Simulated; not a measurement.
# Pd/LiH/Pd: point defects in the barrier, part 2 of 7

Wanted: T(E) and conductance of Pd/LiH/Pd with and without defects. Both electrodes are Pd fcc(001) sqrt2 x sqrt2; the barrier is LiH rock salt(001) sqrt2 x sqrt2 (non-polar). In the first transport cell, after relaxation, the nearest pair of electrode and barrier is Pd–Li at 2.82 Å, along the normal, at the lower face and Pd–Li at 2.82 Å, along the normal, at the upper one. The defect repeats every 4.0 Å in its plane, so the defects form a dense ordered sheet. All share a net of side 4.01 Å, which strains the lower electrode by +1.8 % and the barrier by +0.0 %, against typed lattice constants near PBE's. The first steps treat the bulk electrodes alone.

PBE DFT, plane waves, PAW files (the session's first sound run).

So far: The starting structure; Layer spacing of the electrode.

## (3) Relaxation, 32 atoms

System of this step: Pd/LiH/Pd. The cell holds 32 atoms: 16 Pd, 8 H and 8 Li. Its edges and angles: a = 4.010 Å, b = 4.010 Å, c = 39.128 Å, α = 90.0°, β = 90.0°, γ = 90.0°. Vacuum lies along c.

The starting distances are typed guesses, too rough for a quantity that is exponential in distance. A short slab in vacuum serves: only the barrier and the layers next to it are taken over, and later cells can add or drop layers in the barrier's middle. The dipole correction removes the field that unlike faces would set up across the vacuum.

input.yaml

```yaml
crystal:
  lattice:
    - [4.01, 0.0, 0.0]
    - [0.0, 4.01, 0.0]
    - [0.0, 0.0, 39.128]
  atoms:
    - { symbol: Pd, position: [0.5, 0.0, 0.2044571662] }
    - { symbol: Pd, position: [0.0, 0.5, 0.2044571662] }
    - { symbol: Pd, position: [0.0, 0.0, 0.2541785933] }
    - { symbol: Pd, position: [0.5, 0.5, 0.2541785933] }
    - { symbol: Pd, position: [0.5, 0.0, 0.3039000204] }
    - { symbol: Pd, position: [0.0, 0.5, 0.3039000204] }
    - { symbol: Pd, position: [0.0, 0.0, 0.3536214476] }
    - { symbol: Pd, position: [0.5, 0.5, 0.3536214476] }
    - { symbol: H, position: [0.5, 0.0, 0.4231368841] }
    - { symbol: H, position: [0.0, 0.5, 0.4231368841] }
    - { symbol: Li, position: [0.0, 0.0, 0.4231368841] }
    - { symbol: Li, position: [0.5, 0.5, 0.4231368841] }
    - { symbol: H, position: [0.0, 0.0, 0.4743789614] }
    - { symbol: H, position: [0.5, 0.5, 0.4743789614] }
    - { symbol: Li, position: [0.5, 0.0, 0.4743789614] }
    - { symbol: Li, position: [0.0, 0.5, 0.4743789614] }
    - { symbol: H, position: [0.5, 0.0, 0.5256210386] }
    - { symbol: H, position: [0.0, 0.5, 0.5256210386] }
    - { symbol: Li, position: [0.0, 0.0, 0.5256210386] }
    - { symbol: Li, position: [0.5, 0.5, 0.5256210386] }
    - { symbol: H, position: [0.0, 0.0, 0.5768631159] }
    - { symbol: H, position: [0.5, 0.5, 0.5768631159] }
    - { symbol: Li, position: [0.5, 0.0, 0.5768631159] }
    - { symbol: Li, position: [0.0, 0.5, 0.5768631159] }
    - { symbol: Pd, position: [0.5, 0.0, 0.6463785524] }
    - { symbol: Pd, position: [0.0, 0.5, 0.6463785524] }
    - { symbol: Pd, position: [0.0, 0.0, 0.6960999796] }
    - { symbol: Pd, position: [0.5, 0.5, 0.6960999796] }
    - { symbol: Pd, position: [0.5, 0.0, 0.7458214067] }
    - { symbol: Pd, position: [0.0, 0.5, 0.7458214067] }
    - { symbol: Pd, position: [0.0, 0.0, 0.7955428338] }
    - { symbol: Pd, position: [0.5, 0.5, 0.7955428338] }
kpoints:
  mp_grid: { grid: [6, 6, 1] }
scf:
  occupations: { method: fermi_dirac, width: 0.1 }
  max_iter: 150
hamiltonian:
  xc: pbe
efield:
  axis: 3
  dipole_correction: true
relax:
  f_tol: 0.04
  max_steps: 60
output:
  forces: true
```

The run is started by

```console
dft run input.yaml --threads 8 --pin off --max-ram 40960MiB --backend cuda --events-out ev --progress --plain --runs-dir out --max-vram 78GiB
```

Numbers of over 12 decimals in the logs are rounded to 6 here.

What it wrote:

```text
[...]
concurrent solve slots: 5 of 8 are kept, ahead of what memory takes: no pass of the eigensolver takes more rounds on 5
[...]
Crystal: 32 atoms, lattice volume = 629.182 Å³
Basis set: ecut = 420 eV, 12291 PW (Γ), exchange–correlation on 54×54×540 points (8 copies of the dense FFT grid, shifted against one another)
Bands: 192, of which v1, the nominal top of the filled ones, is band 160 counted from 1 (159 counted from 0)
Symmetry: 16 space group operations
k-points: 10 of 36
[...]
SCF iter   1: F=—  HF=-113331.203820 eV  |F-HF|=—  |Δ(HF+E_count)|=         —  Δρ=1.25e-2  dr2=8.54e0  ethr=1.77e-3  p=-0.000 e·Å  D=-4.19e-14 V/Å  ΔV_dip=0.00 eV  dr2_dipole=2.92e-7  V_vac-E_F(+/−)=4.74/4.74 eV  ⟨swp⟩=6.2  Hψ=7590  notcnv=0  defer=59
efield: sawtooth ramp at fractional position 0.9500 (placed from the atoms, in the widest stretch of the axis that holds none; the zero of the levels goes with the place), width 0.1000; the density the first Hamiltonian is built on has a dipole p = -0.000 e·Å; the dipole correction subtracts the counter field D = -4.19e-14 V/Å, which shifts the + side's vacuum level by +0.00 eV against the − side's; the planar-averaged density in the ramp window peaks in size at 2.6e-5 e/Å³
[...]
SCF iter   2: F=—  HF=-113330.956771 eV  |F-HF|=—  |Δ(HF+E_count)|=   2.47e-1  Δρ=7.39e-3  dr2=3.39e0  ethr=1.77e-3  p=-0.000 e·Å  D=-3.26e-6 V/Å  ΔV_dip=0.00 eV  dr2_dipole=1.57e-6  V_vac-E_F(+/−)=5.13/5.13 eV  ⟨swp⟩=2.1  Hψ=2306  notcnv=0  defer=144
[...]
SCF iter   9: F=-113330.856692 eV  HF=-113330.856708 eV  |F-HF|=1.60e-5  |Δ(HF+E_count)|=   5.42e-6  Δρ=3.12e-5  dr2=1.78e-5  ethr=1.25e-8  p=0.000 e·Å  D=1.13e-7 V/Å  ΔV_dip=-0.00 eV  dr2_dipole=2.41e-10  V_vac-E_F(+/−)=5.08/5.08 eV  ⟨swp⟩=3.0  Hψ=6166  notcnv=0
SCF 1 converged in 9 iterations: F = -113330.856692 eV  dr2 = 1.78e-5
[...]
relax step   1: F+E_penalty+E_count = -113330.85669242 eV  Δ(F+E_penalty+E_count) = +0.000e0 eV  max|allowed force component| = 2.691e-1 eV/Å  Δτ_max = 0.0000 Å  (9 SCF iters, dr2 threshold 4.00e-5 eV, accepted)
[...]
SCF iter   1: F=—  HF=-113331.071442 eV  |F-HF|=—  |Δ(HF+E_count)|=         —  Δρ=1.01e-2  dr2=1.20e0  ethr=3.76e-4  p=0.000 e·Å  D=1.13e-7 V/Å  ΔV_dip=-0.00 eV  dr2_dipole=7.15e-8  V_vac-E_F(+/−)=4.99/4.99 eV  ⟨swp⟩=1.2  Hψ=6675  notcnv=0  defer=124
[...]
SCF 2 converged in 8 iterations: F = -113330.918891 eV  dr2 = 3.26e-6
relax step   2: F+E_penalty+E_count = -113330.91889075 eV  Δ(F+E_penalty+E_count) = -6.220e-2 eV  max|allowed force component| = 1.575e-1 eV/Å  Δτ_max = 0.1296 Å  (8 SCF iters, dr2 threshold 4.53e-6 eV, accepted)
[...]
SCF 3 converged in 10 iterations: F = -113330.938400 eV  dr2 = 7.27e-8
relax step   3: F+E_penalty+E_count = -113330.93840010 eV  Δ(F+E_penalty+E_count) = -1.951e-2 eV  max|allowed force component| = 1.584e-2 eV/Å  Δτ_max = 0.0521 Å  (10 SCF iters, accepted)
SCF converged after 10 iterations
[...]
E_nonlocal   = 3229.857787
  E_hartree    = 185800.682378
  E_xc         = -2845.176767
  E_vxc        = -3573.254910  (∫ρ·V_xc dr)
  E_paw        = -60181.817472  (= ΣΔE_a)
  E_vpaw       = -5386.529602  (= ΣTr[D̂ρ^β])
  E_aug_tail   = -0.005667  (compensation charges beyond the density's cutoff)
  E_efield     = 0.000000  (sawtooth field / dipole correction)
  E_vefield    = 0.000000  (∫n·V_field dr)
  E_ewald      = 133310.612514
  E_smearing   = -1.037628  (= −TS)
  E_closure    = -0.000000  (closes the sum)
  Σ components = -113330.938400   (vs F -113330.938400, Δ=0.00e0)
--- Forces (eV/Å), atoms counted from 1 ---
  atom   1  Pd     0.00000000     0.00000000    -0.01049405
  atom   2  Pd     0.00000000     0.00000000    -0.01049405
  atom   3  Pd     0.00000000    -0.00000000     0.00366266
  atom   4  Pd     0.00000000    -0.00000000     0.00366266
  atom   5  Pd    -0.00000000     0.00000000     0.00100367
  atom   6  Pd    -0.00000000    -0.00000000     0.00100367
  atom   7  Pd    -0.00000000    -0.00000000     0.00245275
  atom   8  Pd    -0.00000000    -0.00000000     0.00245275
  atom   9  H      0.00000000     0.00000000     0.01583273
  atom  10  H      0.00000000     0.00000000     0.01583273
  atom  11  Li    -0.00000000    -0.00000000    -0.01193376
  atom  12  Li    -0.00000000    -0.00000000    -0.01193376
  atom  13  H     -0.00000000     0.00000000    -0.01396182
  atom  14  H     -0.00000000     0.00000000    -0.01396182
  atom  15  Li    -0.00000000     0.00000000     0.01282595
  atom  16  Li    -0.00000000     0.00000000     0.01282595
  atom  17  H     -0.00000000     0.00000000     0.01396549
  atom  18  H     -0.00000000     0.00000000     0.01396549
  atom  19  Li     0.00000000     0.00000000    -0.01283415
  atom  20  Li     0.00000000    -0.00000000    -0.01283415
  atom  21  H     -0.00000000     0.00000000    -0.01583745
  atom  22  H      0.00000000     0.00000000    -0.01583745
  atom  23  Li     0.00000000     0.00000000     0.01194063
  atom  24  Li     0.00000000     0.00000000     0.01194063
  atom  25  Pd     0.00000000     0.00000000    -0.00243267
  atom  26  Pd     0.00000000    -0.00000000    -0.00243267
  atom  27  Pd     0.00000000     0.00000000    -0.00103270
  atom  28  Pd     0.00000000    -0.00000000    -0.00103270
  atom  29  Pd     0.00000000    -0.00000000    -0.00368029
  atom  30  Pd     0.00000000    -0.00000000    -0.00368029
  atom  31  Pd    -0.00000000     0.00000000     0.01052574
  atom  32  Pd    -0.00000000    -0.00000000     0.01052574
  max |Σ_I F_I| component: 5.50e-6 eV/Å
--- Relaxed structure (3 steps of the walk, 3 accepted, 0 SCFs on fresh bases) ---
  F+E_penalty+E_count = -113330.93840010 eV   max|allowed force component| = 1.584e-2 eV/Å
  atoms:
    - { symbol: Pd, position: [0.5, 0, 0.206437] }
    - { symbol: Pd, position: [0, 0.5, 0.206437] }
    - { symbol: Pd, position: [0, 0, 0.254715] }
    - { symbol: Pd, position: [0.5, 0.5, 0.254715] }
    - { symbol: Pd, position: [0.5, 0, 0.303339] }
    - { symbol: Pd, position: [0, 0.5, 0.303339] }
    - { symbol: Pd, position: [0, 0, 0.351839] }
    - { symbol: Pd, position: [0.5, 0.5, 0.351839] }
    - { symbol: H, position: [0.5, 0, 0.424082] }
    - { symbol: H, position: [0, 0.5, 0.424082] }
    - { symbol: Li, position: [0, 0, 0.424028] }
    - { symbol: Li, position: [0.5, 0.5, 0.424028] }
    - { symbol: H, position: [0, 0, 0.474734] }
    - { symbol: H, position: [0.5, 0.5, 0.474734] }
    - { symbol: Li, position: [0.5, 0, 0.474441] }
    - { symbol: Li, position: [0, 0.5, 0.474441] }
    - { symbol: H, position: [0.5, 0, 0.525266] }
    - { symbol: H, position: [0, 0.5, 0.525266] }
    - { symbol: Li, position: [0, 0, 0.525559] }
    - { symbol: Li, position: [0.5, 0.5, 0.525559] }
    - { symbol: H, position: [0, 0, 0.575918] }
    - { symbol: H, position: [0.5, 0.5, 0.575918] }
    - { symbol: Li, position: [0.5, 0, 0.575972] }
    - { symbol: Li, position: [0, 0.5, 0.575972] }
    - { symbol: Pd, position: [0.5, 0, 0.648160] }
    - { symbol: Pd, position: [0, 0.5, 0.648160] }
    - { symbol: Pd, position: [0, 0, 0.696661] }
    - { symbol: Pd, position: [0.5, 0.5, 0.696661] }
    - { symbol: Pd, position: [0.5, 0, 0.745285] }
    - { symbol: Pd, position: [0, 0.5, 0.745285] }
    - { symbol: Pd, position: [0, 0, 0.793563] }
    - { symbol: Pd, position: [0.5, 0.5, 0.793563] }
```

Elapsed: 3.1 s, on 1 × NVIDIA GB200 with 8 threads of Arm Neoverse V2, shared host; peak memory 1.2 GiB; 7.9 s of CPU time.

Step by step:

```
step  energy less that of the first step (eV)  largest force component (eV/Å)
   1                                   0.0000                          0.2691
   2                                  -0.0622                          0.1575
   3                                  -0.0817                          0.0158
```

Forces are held to the 16 operations that the run works with; a distortion that breaks them can't arise in this run.

The atoms that moved most (Å):

```
atom     dx     dy      dz  length
Pd31  0.000  0.000  -0.077   0.077
Pd32  0.000  0.000  -0.077   0.077
 Pd1  0.000  0.000   0.077   0.077
 Pd2  0.000  0.000   0.077   0.077
 Pd7  0.000  0.000  -0.070   0.070
 Pd8  0.000  0.000  -0.070   0.070
Pd25  0.000  0.000   0.070   0.070
Pd26  0.000  0.000   0.070   0.070
```

Numbers from this step:

```yaml
free_energy: -113330.9384 eV
fermi_energy: 5.517 eV
work_function_upper_face: 5.065 eV
work_function_lower_face: 5.066 eV
dipole_moment: 3.49e-5 e·Å
dipole_field: 1.00e-5 V/Å
```

The largest force component on a free atom ends at 0.016 eV/Å. The work functions of the outer faces are 5.07 and 5.07 eV.

[end of part 2 of 7]

[Logs are printed without paths, hosts, clocks, repeated set-up lines and the standing remarks that a program may print on its own settings, such as how far it seeks lower states.]

[Hosts, paths, dates, database ids (printed as entryN), source tags and the programs' standing remarks are cut or masked in the printed files.]
